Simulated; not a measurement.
# KCaF3 (model cell, started as cubic perovskite with Ca in the octahedra): a soft mode frozen in

Aim: this structure of KCaF3 (model cell, started as cubic perovskite with Ca in the octahedra) is to be tested for unstable modes, and one is followed downhill.

Program: an electronic-structure code. Level of theory: DFT LDA, scalar-relativistic, plane waves, PAW. Results are calculated unless marked as measured.

The structure was built from a prototype and need not be the compound's stable phase.

### 1. The structure

The structure is cubic, space group Pm-3m (No. 221). Conventional cell: a = 4.321 Å, b = 4.321 Å, c = 4.321 Å, α = 90.00°, β = 90.00°, γ = 90.00°. K has 12 F at 3.06 Å nearest. Nearest to Ca lie 6 F at 2.16 Å. Nearest to F lie 2 Ca at 2.16 Å and 4 K at 3.06 Å. Farther neighbours and most contacts between anions are not listed.

### 2. Phonons on a q mesh

The cell comes from relaxations at this level that are not shown. Stability and thermal properties need the whole zone. Linear response on a 4×4×4 q mesh gives force constants as far as a supercell of that size would, and the tensors from the zone-centre run are typed in so that the long-range dipole term is interpolated apart.

The input, input.yaml:

```yaml
crystal:
  lattice:
    - [4.3207109843, 0.0, 0.0]
    - [0.0, 4.3207109843, 0.0]
    - [0.0, 0.0, 4.3207109843]
  atoms:
    - { symbol: K, position: [0.0, 0.0, 0.0] }
    - { symbol: Ca, position: [0.5, 0.5, 0.5] }
    - { symbol: F, position: [0.5, 0.5, 0.0] }
    - { symbol: F, position: [0.5, 0.0, 0.5] }
    - { symbol: F, position: [0.0, 0.5, 0.5] }
kpoints:
  mp_grid: { grid: [8, 8, 8] }
hamiltonian:
  xc: lda
scf:
  occupations: { method: fixed }
output:
  eigenvalues: true
phonons:
  method: dfpt
  qmesh: [4, 4, 4]
  temperatures: { t_max: 1000, t_step: 50 }
  qpath:
    path:
      - [[0.0, 0.0, 0.0], [0.0, 0.5, 0.0], [0.5, 0.5, 0.0], [0.0, 0.0, 0.0], [0.5, 0.5, 0.5], [0.0, 0.5, 0.0]]
      - [[0.5, 0.5, 0.5], [0.5, 0.5, 0.0]]
    npoints: 10
  non_analytic_term:
    high_frequency_dielectric_tensor: [[2.1384, 0.0, 0.0], [0.0, 2.1384, 0.0], [0.0, 0.0, 2.1384]]
    born_effective_charges:
      - { species: K, tensor: [[1.1867, 0.0, 0.0], [0.0, 1.1867, 0.0], [0.0, 0.0, 1.1867]] }
      - { species: Ca, tensor: [[2.343, 0.0, 0.0], [0.0, 2.343, 0.0], [0.0, 0.0, 2.343]] }
      - { species: F, tensor: [[-0.9112, 0.0, 0.0], [0.0, -0.9112, 0.0], [0.0, 0.0, -1.7073]] }
      - { species: F, tensor: [[-0.9112, 0.0, 0.0], [0.0, -1.7073, 0.0], [0.0, 0.0, -0.9112]] }
      - { species: F, tensor: [[-1.7073, 0.0, 0.0], [0.0, -0.9112, 0.0], [0.0, 0.0, -0.9112]] }
    source: "zone-centre run at this cell"
```

Started as:

```console
$ dft run input.yaml --threads 4 --pin off --max-ram 14336MiB --backend cpu --events-out ev --progress --plain --runs-dir out
```

Numbers of over 12 decimals in the logs are rounded to 6 here.

What it wrote:

```text
Engine: dft, aarch64-unknown-linux-gnu
Pseudopotentials: kind: paw
Pseudopotential: K, paw, valence charge 9, recommended cutoff 420 eV (normal), K.paw
Pseudopotential: Ca, paw, valence charge 10, recommended cutoff 420 eV (normal), Ca.paw
Pseudopotential: F, paw, valence charge 7, recommended cutoff 420 eV (normal), F.paw
Functional definition: SPW92
  exchange = slater_x
  correlation = pw_c
Crystal: 5 atoms, lattice volume = 80.661 Å³
Basis set: ecut = 420 eV, 1575 PW (Γ), exchange–correlation on 60×60×60 points (8 copies of the dense FFT grid, shifted against one another)
Bands: 25, of which v1, the nominal top of the filled ones, is band 20 counted from 1 (19 counted from 0)
Symmetry: 48 space group operations
k-points: 35 of 512
Non-local potential: K, projectors of the file, l = 0: 3, l = 1: 2, l = 2: 2
Non-local potential: Ca, projectors of the file, l = 0: 3, l = 1: 2, l = 2: 2
Non-local potential: F, projectors of the file, l = 0: 2, l = 1: 2, l = 2: 1
PAW form: soft (Blöchl's): semilocal exchange-correlation on the pseudo side does not see the compensation charge
PAW frozen core: K, regenerated for the run's functional, and the local potential with it (the file was generated under x = pbe(κ = 0.804, μ = 0.219515), c = pbe(β = 0.066725))
PAW frozen core: Ca, regenerated for the run's functional, and the local potential with it (the file was generated under x = pbe(κ = 0.804, μ = 0.219515), c = pbe(β = 0.066725))
PAW frozen core: F, regenerated for the run's functional, and the local potential with it (the file was generated under x = pbe(κ = 0.804, μ = 0.219515), c = pbe(β = 0.066725))
PAW one-centre angular grid: K, 110 points (default); XC on 64 Gauss nodes
PAW one-centre angular grid: Ca, 110 points (default); XC on 64 Gauss nodes
PAW one-centre angular grid: F, 110 points (default); XC on 64 Gauss nodes
Initial density: superposition of atomic densities (neutral atoms: chi_scale 0, normalization atom), corrected by the library's trained network
Initial wavefunctions: pseudopotential atomic-orbital guess
Functional: x = slater, c = lda
SCF iter   1: F=—  HF=-5659.179344 eV  |F-HF|=—  |Δ(HF+E_count)|=         —  Δρ=1.76e-2  dr2=1.82e-1  ethr=1.77e-3  ⟨swp⟩=4.9  Hψ=3515  notcnv=0  defer=71
preconditioner: auto → Resta (q_TF=auto, 2.427 Å⁻¹)  ε∞=3.0  [insulator: Δε(μ)=6.017 eV  Ē_g=18.187 eV  n_scr=18 (ndim 8)  ℏωp=25.5 eV  f_vac=0.081  ε∞_Penn≈3.0]
SCF iter   2: F=—  HF=-5659.130656 eV  |F-HF|=—  |Δ(HF+E_count)|=   4.87e-2  Δρ=5.79e-3  dr2=9.38e-3  ethr=4.55e-4  ⟨swp⟩=2.1  Hψ=1670  notcnv=0  defer=80
SCF iter   3: F=—  HF=-5659.127930 eV  |F-HF|=—  |Δ(HF+E_count)|=   2.73e-3  Δρ=2.15e-3  dr2=2.10e-3  ethr=2.35e-5  ⟨swp⟩=2.1  Hψ=1338  notcnv=0  defer=97
SCF iter   4: F=—  HF=-5659.127330 eV  |F-HF|=—  |Δ(HF+E_count)|=   5.99e-4  Δρ=3.80e-4  dr2=8.17e-5  ethr=5.26e-6  ⟨swp⟩=3.1  Hψ=1526  notcnv=0  defer=99
SCF iter   5: F=—  HF=-5659.127320 eV  |F-HF|=—  |Δ(HF+E_count)|=   1.06e-5  Δρ=4.12e-5  dr2=1.34e-6  ethr=2.04e-7  ⟨swp⟩=2.0  Hψ=1518  notcnv=0  defer=80
SCF iter   6: F=—  HF=-5659.127319 eV  |F-HF|=—  |Δ(HF+E_count)|=   8.58e-7  Δρ=4.61e-6  dr2=2.55e-8  ethr=3.35e-9  ⟨swp⟩=2.2  Hψ=1398  notcnv=0  defer=48
SCF iter   7: F=—  HF=-5659.127319 eV  |F-HF|=—  |Δ(HF+E_count)|=   2.07e-9  Δρ=1.01e-6  dr2=1.51e-9  ethr=6.37e-11  ⟨swp⟩=2.9  Hψ=1608  notcnv=0  defer=48
SCF iter   8: F=—  HF=-5659.127319 eV  |F-HF|=—  |Δ(HF+E_count)|=  1.82e-10  Δρ=3.25e-7  dr2=5.63e-11  ethr=3.77e-12  ⟨swp⟩=2.0  Hψ=1242  notcnv=0  defer=48
SCF iter   9: F=-5659.127319 eV  HF=-5659.127319 eV  |F-HF|=0.00e0  |Δ(HF+E_count)|=  3.64e-12  Δρ=3.32e-8  dr2=6.85e-13  ethr=1.00e-12  ⟨swp⟩=11.6  Hψ=5821  notcnv=0
SCF 1 converged in 9 iterations: F = -5659.127319 eV  dr2 = 6.85e-13
  greatest PAW one-centre occupation: 0.996 electrons in one spin orbital (limit 2), on the Ca atom at site 1 (counted from 0), in its partial waves of l = 0
NSCF: frozen V_eff on 35 k-points
NSCF: frozen V_eff on 125 k-points
DFPT response loops at q = (0, 0, 0) (fractional): preconditioner auto → none (the input reference at scf.mixing.eps_inf says where Resta's filter doesn't serve); β = 0.50; Broyden in place of MSR1
NSCF: frozen V_eff on 400 k-points
DFPT response loops at q = (0, 0, 0.25) (fractional): mixed as the last ones told, above
NSCF: frozen V_eff on 250 k-points
DFPT response loops at q = (0, 0, -0.5) (fractional): preconditioner auto → Resta (q_TF=auto, 2.427 Å⁻¹)  ε∞=3.1 (no band partly filled); β = 1.00, the filter's whole step (`scf.mixing.beta` (0.50) is not read by the response loops at its default; to damp them type it under 1.00, their step now; it binds the ground state too); Broyden in place of MSR1
NSCF: frozen V_eff on 640 k-points
DFPT response loops at q = (0, 0.25, 0.25) (fractional): preconditioner auto → none (the input reference at scf.mixing.eps_inf says where Resta's filter doesn't serve); β = 0.50; Broyden in place of MSR1
NSCF: frozen V_eff on 400 k-points
DFPT response loops at q = (0, 0.25, -0.5) (fractional): mixed as the last ones told, above
NSCF: frozen V_eff on 250 k-points
DFPT response loops at q = (0, -0.5, -0.5) (fractional): mixed as the last ones told, above
NSCF: frozen V_eff on 1024 k-points
DFPT response loops at q = (0.25, 0.25, 0.25) (fractional): mixed as the last ones told, above
NSCF: frozen V_eff on 640 k-points
DFPT response loops at q = (0.25, 0.25, -0.5) (fractional): mixed as the last ones told, above
NSCF: frozen V_eff on 400 k-points
DFPT response loops at q = (0.25, -0.5, -0.5) (fractional): mixed as the last ones told, above
NSCF: frozen V_eff on 250 k-points
DFPT response loops at q = (-0.5, -0.5, -0.5) (fractional): mixed as the last ones told, above
SCF converged after 9 iterations
Free energy (F): -5659.127319 eV
Harris-Foulkes:  -5659.127319 eV  (|F-HF|=0.00e0)
Internal energy: -5659.127319 eV  (E = F + TS)
E sigma→0 (E₀):  -5659.127319 eV
Fermi energy:    1.544479 eV
--- Per-component energies (eV) ---
  E_band       = -338.338126
  E_kinetic    = 1151.599570
  E_local      = -3106.111503  (includes V_loc(G=0)·N_el)
  E_nonlocal   = 309.725861
  E_hartree    = 1122.011109
  E_xc         = -504.815399
  E_vxc        = -639.907548  (∫ρ·V_xc dr)
  E_paw        = -2121.684986  (= ΣΔE_a)
  E_vpaw       = -297.672764  (= ΣTr[D̂ρ^β])
  E_aug_tail   = 0.006043  (compensation charges beyond the density's cutoff)
  E_ewald      = -2510.738434
  E_core_change = 0.880421  (= ΣΔE_core)
  E_smearing   = -0.000000  (= −TS)
  E_closure    = -0.000000  (closes the sum)
  Σ components = -5659.127319   (vs F -5659.127319, Δ=0.00e0)
--- Band table (eV; the first three rows and the last of 35) ---
  k-point 0: bands = [... 16 lower, 1.0821, 1.4414, 1.4414, 1.4414, 7.8552, 10.5977, 10.5977, 10.5977, ... 1 higher]
  k-point 1: bands = [... 16 lower, 1.0569, 1.2526, 1.4280, 1.4280, 8.0789, 10.6541, 10.7237, 10.7237, ... 1 higher]
  k-point 2: bands = [... 16 lower, 0.9689, 0.9977, 1.4003, 1.4003, 8.6751, 10.8053, 11.0047, 11.0535, ... 1 higher]
  k-point 34: bands = [... 16 lower, 0.0520, 1.5445, 1.5445, 1.5445, 11.4399, 11.4399, 11.4399, 12.1453, ... 1 higher]
--- Phonons (Γ-DFPT): 4 representative perturbations + reference (Σ response iterations 12) ---
  ASR residual: 1.290e-5 → 0.000e0 eV/Å²; symmetrization residual: 3.597e-6 eV/Å²
  ASR residual per site (eV/Å²): 1.11e-5 1.29e-5 6.21e-6 6.21e-6 6.21e-6
  Γ frequencies (cm⁻¹): -65.61 -65.61 -65.61 -14.95 -14.95 -14.95 0.00 0.00 0.00 173.75 173.75 173.75 471.51 471.51 471.51
--- Phonons (arbitrary-q DFPT): 10 irreducible q on the 4×4×4 mesh ---
  q = [0.0000, 0.0000, 0.0000] (star 1, of the zone-centre solve; hermiticity 6.27e-7, symmetrization 5.91e-13): -65.61 -65.61 -65.61 -14.95 -14.95 -14.95 -0.00 -0.00 0.00 173.75 173.75 173.75 471.51 471.51 471.51
  q = [0.0000, 0.0000, 0.2500] (star 6, 9 solved perturbations in 1560 linear systems a pass and spin channel, the states on 200 of 512 k-point pairs; hermiticity 7.35e-7, symmetrization 1.26e-13): -59.33 -59.33 -18.70 -18.70 36.36 64.12 64.12 92.84 139.47 163.41 163.41 274.80 471.33 471.33 532.46
  q = [0.0000, 0.0000, -0.5000] (star 3, 9 solved perturbations in 975 linear systems a pass and spin channel, the states on 125 of 512 k-point pairs; hermiticity 4.32e-7, symmetrization 1.98e-13): -50.14 -50.14 -28.18 -28.18 53.21 102.21 102.21 112.69 145.22 145.22 148.80 366.33 471.15 471.15 487.63
  q = [0.0000, 0.2500, 0.2500] (star 12, 9 solved perturbations in 2460 linear systems a pass and spin channel, the states on 320 of 512 k-point pairs; hermiticity 6.12e-7, symmetrization 2.90e-14): -78.21 -59.83 -49.86 25.13 58.35 59.42 99.89 112.70 154.10 154.26 251.52 271.00 457.18 471.15 536.12
  q = [0.0000, 0.2500, -0.5000] (star 12, 15 solved perturbations on 200 of 512 k-point pairs; hermiticity 4.30e-7, symmetrization 1.06e-14): -88.43 -55.42 -45.47 -33.26 49.84 94.93 114.27 122.27 138.00 176.94 249.26 353.13 444.48 470.97 513.91
  q = [0.0000, -0.5000, -0.5000] (star 3, 9 solved perturbations in 975 linear systems a pass and spin channel, the states on 125 of 512 k-point pairs; hermiticity 4.87e-7, symmetrization 4.11e-14): -111.33 -71.15 -71.15 30.04 83.53 83.53 125.60 129.42 129.42 197.73 340.02 340.02 428.07 470.79 507.92
  q = [0.2500, 0.2500, 0.2500] (star 8, 4 solved perturbations in 1376 linear systems a pass and spin channel, the states on 512 of 512 k-point pairs; hermiticity 3.91e-7, symmetrization 6.67e-14): -79.54 -72.15 -72.15 -30.73 -30.73 57.89 141.40 141.40 160.77 244.20 244.20 267.64 456.92 456.92 541.06
  q = [0.2500, 0.2500, -0.5000] (star 12, 9 solved perturbations in 2460 linear systems a pass and spin channel, the states on 320 of 512 k-point pairs; hermiticity 3.61e-7, symmetrization 1.19e-13): -92.07 -83.05 -66.46 -47.40 -35.25 42.78 148.70 165.46 180.34 234.80 249.11 343.32 440.07 456.66 528.04
  q = [0.2500, -0.5000, -0.5000] (star 6, 9 solved perturbations in 1560 linear systems a pass and spin channel, the states on 200 of 512 k-point pairs; hermiticity 3.12e-7, symmetrization 2.82e-13): -111.98 -88.01 -88.01 -39.69 -39.69 -25.89 172.37 172.37 195.54 233.63 333.24 333.24 427.93 449.16 524.22
  q = [-0.5000, -0.5000, -0.5000] (star 1, 4 solved perturbations in 350 linear systems a pass and spin channel, the states on 125 of 512 k-point pairs; hermiticity 1.03e-7, symmetrization 1.68e-13): -112.62 -112.62 -112.62 -49.13 -49.13 -49.13 193.81 193.81 193.81 325.95 325.95 325.95 427.79 427.79 523.08
  sum rule: each row above includes the acoustic sum rule's correction from the zone centre's row sums; it moved no ω² by more than (0.30 cm⁻¹)²
  mesh force constants: q→R imaginary residual 7.55e-19; ASR residual 1.290e-5 → 0.000e0 eV/Å²; symmetrization residual 1.066e-14 eV/Å²
  interpolated dispersion: 63 rows × 15 modes
  density of states and harmonic sums: on the 16×16×16 q-mesh, interpolated from the force constants of a 4×4×4 supercell (with the dipole–dipole term of supplied tensors)
  largest difference from the sums on the solved wave vectors: F 9.69e-2 eV, S 1.21e-4 and C_V 2.38e-5 eV/K
  zero-point energy: 0.167737 eV/cell   skipped modes (ω ≤ 0): 686, of them read as no rigid motion or as one in doubt: 683 (4.098e0 modes/cell left out, lowest -112.62 cm⁻¹)   left out of the sums: 2.73e-1 of the cell's modes: C_V's classical limit lies that fraction below 3 k_B per atom; for a crystal, a wire or a layer, F and S can be off by more, and a phonons.interpolated_qmesh denser along its periods is the remedy for the sampling
```

Wall time 12 min (4 threads of Arm Neoverse V1, shared host); peak memory 2.4 GiB.

Numbers from this step:

| Property | Result |
| --- | --- |
| gap on the k-mesh | 6.311 eV |
| volume per atom | 16.13 Å³ |
| sum-rule residual before enforcement | 1.29e-5 eV/Å² |
| lowest frequency on the path | -112.6 cm⁻¹ |
| point group | m-3m |
| highest frequency on the path or at a solved wavevector | 555.6 cm⁻¹ |
| highest optical mode at the zone centre (no LO-TO term) | 471.5 cm⁻¹ |
| lowest optical zone-centre mode | -65.61 cm⁻¹ |
| lowest mode on the q mesh (acoustic modes at Γ apart) | -112.6 cm⁻¹ |

Frequencies (cm⁻¹) solved at each irreducible wavevector; negative means imaginary. Frequencies by wavevector, by row:

```csv
q in reciprocal lattice units,star,mode 1,mode 2,mode 3,mode 4,mode 13,mode 14,mode 15
0 0 0,1,-65.6,-65.6,-65.6,-14.9,471.5,471.5,471.5
0 0 0.25,6,-59.3,-59.3,-18.7,-18.7,471.3,471.3,532.5
0 0 -0.5,3,-50.1,-50.1,-28.2,-28.2,471.1,471.1,487.6
0 0.25 0.25,12,-78.2,-59.8,-49.9,25.1,457.2,471.1,536.1
0 0.25 -0.5,12,-88.4,-55.4,-45.5,-33.3,444.5,471,513.9
0 -0.5 -0.5,3,-111.3,-71.2,-71.2,30,428.1,470.8,507.9
0.25 0.25 0.25,8,-79.5,-72.2,-72.2,-30.7,456.9,456.9,541.1
0.25 0.25 -0.5,12,-92.1,-83,-66.5,-47.4,440.1,456.7,528
0.25 -0.5 -0.5,6,-112,-88,-88,-39.7,427.9,449.2,524.2
-0.5 -0.5 -0.5,1,-112.6,-112.6,-112.6,-49.1,427.8,427.8,523.1
```

Interpolated from a 4×4×4 q mesh, with the LO-TO term (at Γ the limit along the path; where Γ stands inside the path, tables give the limit on arrival). Phonon branches along the path, in cm⁻¹:

```csv
point,branch 1,branch 2,branch 3,branch 4,branch 12,branch 13,branch 14,branch 15
Γ,-66,-66,-15,-15,212,472,472,556
halfway,-59,-59,-19,-19,275,471,471,532
X,-50,-50,-28,-28,366,471,471,488
halfway,-88,-55,-46,-33,353,444,471,514
M,-111,-71,-71,30,340,428,471,508
halfway,-78,-60,-50,25,271,457,471,536
Γ,-66,-66,-15,-15,212,472,472,556
halfway,-80,-72,-72,-31,268,457,457,541
R,-113,-113,-113,-49,326,428,428,523
halfway,-92,-83,-66,-47,343,440,457,528
X,-50,-50,-28,-28,366,471,471,488
jump to R,-113,-113,-113,-49,326,428,428,523
halfway,-112,-88,-88,-40,333,428,449,524
M,-111,-71,-71,30,340,428,471,508
```

Symmetry leaves 10 wavevectors to solve. The lowest mode among them, the acoustic zeros apart, lies at q = (-0.5, -0.5, -0.5) and is imaginary, 112.6i cm⁻¹, so the energy falls along it.

### 3. The mode frozen in, largest atomic shift 0 Å

The mode followed lies at q = (0.25, -0.5, -0.5) with frequency 112.0i cm⁻¹, one of the unstable modes though not the softest. At small amplitude the distorted cell has space group no. 140 by a symmetry search on the positions. The undistorted cell that holds it gives the zero of energy on the same k mesh.

System of this step: KCaF3 (model cell, started as cubic perovskite with Ca in the octahedra). The structure is cubic, space group Pm-3m (No. 221). Conventional cell: a = 4.321 Å, b = 4.321 Å, c = 4.321 Å, α = 90.00°, β = 90.00°, γ = 90.00°. Nearest to K lie 12 F at 3.06 Å. Ca has 6 F at 2.16 Å nearest. Nearest to F lie 2 Ca at 2.16 Å and 4 K at 3.06 Å. Nearest to F lie 2 Ca at 2.16 Å and 4 K at 3.06 Å. Farther neighbours and most contacts between anions are not listed.

The input, input.yaml:

```yaml
crystal:
  lattice:
    - [0.0, -4.3207109843, -4.3207109843]
    - [0.0, -4.3207109843, 4.3207109843]
    - [-8.6414219686, -4.3207109843, 0.0]
  atoms:
    - { symbol: K, position: [0.5, 0.5, 0.0] }
    - { symbol: K, position: [0.0, 0.0, 0.0] }
    - { symbol: K, position: [0.25, 0.25, 0.5] }
    - { symbol: K, position: [0.75, 0.75, 0.5] }
    - { symbol: Ca, position: [0.375, 0.875, 0.25] }
    - { symbol: Ca, position: [0.875, 0.375, 0.25] }
    - { symbol: Ca, position: [0.125, 0.625, 0.75] }
    - { symbol: Ca, position: [0.625, 0.125, 0.75] }
    - { symbol: F, position: [0.125, 0.125, 0.25] }
    - { symbol: F, position: [0.625, 0.625, 0.25] }
    - { symbol: F, position: [0.875, 0.875, 0.75] }
    - { symbol: F, position: [0.375, 0.375, 0.75] }
    - { symbol: F, position: [0.125, 0.625, 0.25] }
    - { symbol: F, position: [0.625, 0.125, 0.25] }
    - { symbol: F, position: [0.875, 0.375, 0.75] }
    - { symbol: F, position: [0.375, 0.875, 0.75] }
    - { symbol: F, position: [0.25, 0.75, 0.5] }
    - { symbol: F, position: [0.75, 0.25, 0.5] }
    - { symbol: F, position: [0.0, 0.5, 1.0] }
    - { symbol: F, position: [0.5, 0.0, 1.0] }
kpoints:
  mp_grid: { grid: [4, 4, 4] }
hamiltonian:
  xc: lda
scf:
  occupations: { method: gaussian, width: 0.02 }
output:
  forces: true
  stress: true
  eigenvalues: true
```

What it wrote:

```text
[...]
Crystal: 20 atoms, lattice volume = 322.646 Å³
Basis set: ecut = 420 eV, 6309 PW (Γ)
Bands: 100, of which v1, the nominal top of the filled ones, is band 80 counted from 1 (79 counted from 0)
Symmetry: 64 space group operations
[...]
k-points: 13 of 64
[...]
k-point 0: bands = [... 76 lower, 1.4415, 1.4415, 1.5375, 1.5375, 7.8553, 10.0141, 10.5978, 10.5978, ... 9 higher]
  k-point 1: bands = [... 76 lower, 1.4893, 1.4893, 1.5331, 1.5424, 8.0789, 9.4652, 10.6542, 10.7238, ... 9 higher]
  k-point 2: bands = [... 76 lower, 1.5312, 1.5445, 1.5445, 1.5446, 8.6751, 8.6751, 10.8054, 10.8054, ... 9 higher]
  k-point 12: bands = [... 76 lower, 1.3448, 1.3448, 1.4856, 1.4856, 10.1664, 10.1664, 10.8986, 10.8986, ... 9 higher]
[key lines of the parts left out:]
SCF converged after 7 iterations
Free energy (F): -22636.509769 eV
Fermi energy:    4.699938 eV
P = ⅓ Tr σ = -0.0057 GPa (-0.057 kbar)
```

Elapsed: 7 s, on 4 threads; peak memory 1 GiB; 27 s of CPU time.

Numbers from this step:

| Property | Result |
| --- | --- |
| pressure | -0.005724 GPa |
| energy from the undistorted cell | 0 meV/atom |

At this level the gap is 6.31 eV on the k-mesh of the self-consistent run, which can miss the band edges.

(Part 1 of 3 ends here.)

[Logs are printed without paths, hosts, clocks, repeated set-up lines and the standing remarks that a program may print on its own settings, such as how far it seeks lower states.]

[Hosts, paths, dates, database ids (printed as entryN), source tags and the programs' standing remarks are cut or masked in the printed files.]
